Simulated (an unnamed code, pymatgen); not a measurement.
# Powder indexing, worked

The list is the powder pattern of one crystalline phase, taken with Co Kα1 X-rays, λ = 1.78896 Å. Its formula is Be3Si2.

The pattern is calculated, not measured: kinematic powder X-ray diffraction, neutral independent atoms without anomalous dispersion, Lorentz-polarisation factor of an unpolarised beam without monochromator (pymatgen; isotropic B of 0.74 Å² (Si) and 1.2 Å² (Be)). In this Laue class inequivalent planes fall at the same angle; a line is named by one strong member, which may differ between radiations. Listed are lines of intensity 1 or more between 5° and 120°.

```
 2θ (°)      I
 20.619   21.4
 33.295   48.4
 39.484  100.0
 54.576   88.2
 59.498   53.1
 63.672    6.9
 64.946    6.8
 69.914    4.8
 73.777   14.3
 74.970    4.5
 84.998   23.7
 91.429    3.1
 93.954   15.8
 98.569    4.3
100.900    8.3
102.302   14.6
103.480    2.4
113.906   33.6
118.508   13.6
```

Find the lattice, the cell and the symmetry.

A cell with hexagonal axes accounts for every line: 1/d² = 4(h² + hk + k²)/(3a²) + l²/c². Least squares over the listed lines gives 4/(3a²) = 0.102577 and 1/c² = 0.040032 Å⁻².

```
 2θ (°)  1/d² obs  hkl  1/d² calc
 20.619   0.04003  001    0.04003
 33.295   0.10258  100    0.10258
 39.484   0.14261  101    0.14261
 54.576   0.26270  012    0.26271
 59.498   0.30773  110    0.30773
 63.672   0.34777  111    0.34776
 64.946   0.36029  003    0.36029
 69.914   0.41031  200    0.41031
 73.777   0.45034  021    0.45034
 74.970   0.46287  013    0.46287
 84.998   0.57044  202    0.57044
 91.429   0.64051  004    0.64051
 93.954   0.66802  113    0.66802
 98.569   0.71804  210    0.71804
100.900   0.74310  104    0.74309
102.302   0.75808  211    0.75807
103.480   0.77060  203    0.77060
113.906   0.87817  122    0.87817
118.508   0.92319  300    0.92319
```

Cell: a = 3.6053 Å, c = 4.9980 Å; volume 56.3 Å³.

In the true structure no condition holds for general hkl: the lattice is primitive. The space group sets no further condition on zones or rows. Absences alone leave P3, P-3, P312, P321, P3m1, P31m, P-31m, P-3m1, P6, P-6, P6/m, P622, P6mm, P-6m2, P-62m and P6/mmm; intensities must choose among them.

In the model, 1 formula unit of Be3Si2 fills the cell, 11.3 Å³ a site, density 2.46 g/cm³.

Structure used (Be3Si2, P-3m1 (no. 164)):

| site | atom | x | y | z |
| --- | --- | --- | --- | --- |
| 2d | Si | 1/3 | 2/3 | 0.1431 |
| 1b | Be | 0 | 0 | 1/2 |
| 2d | Be | 1/3 | 2/3 | 0.6047 |

The structure is made up (other elements in a known structure type) and was relaxed with DFT (PBEsol) in that symmetry; it need not be stable.

What the underlying runs cost (Be3Si2), all on 4 threads of Arm Neoverse V1, shared host:

| program | run | level | atoms | k-mesh | cutoff | wall time |
| --- | --- | --- | --- | --- | --- | --- |
| pymatgen | X-ray powder pattern | – | – | – | – | 1.4 s |
| unnamed code | cell relaxation | PBEsol | 5 | 9×9×6 | 420 eV | 10 s |

[Logs are printed without paths, hosts, clocks, repeated set-up lines and the standing remarks that a program may print on its own settings, such as how far it seeks lower states.]

[A formula made up here can match a known compound.]
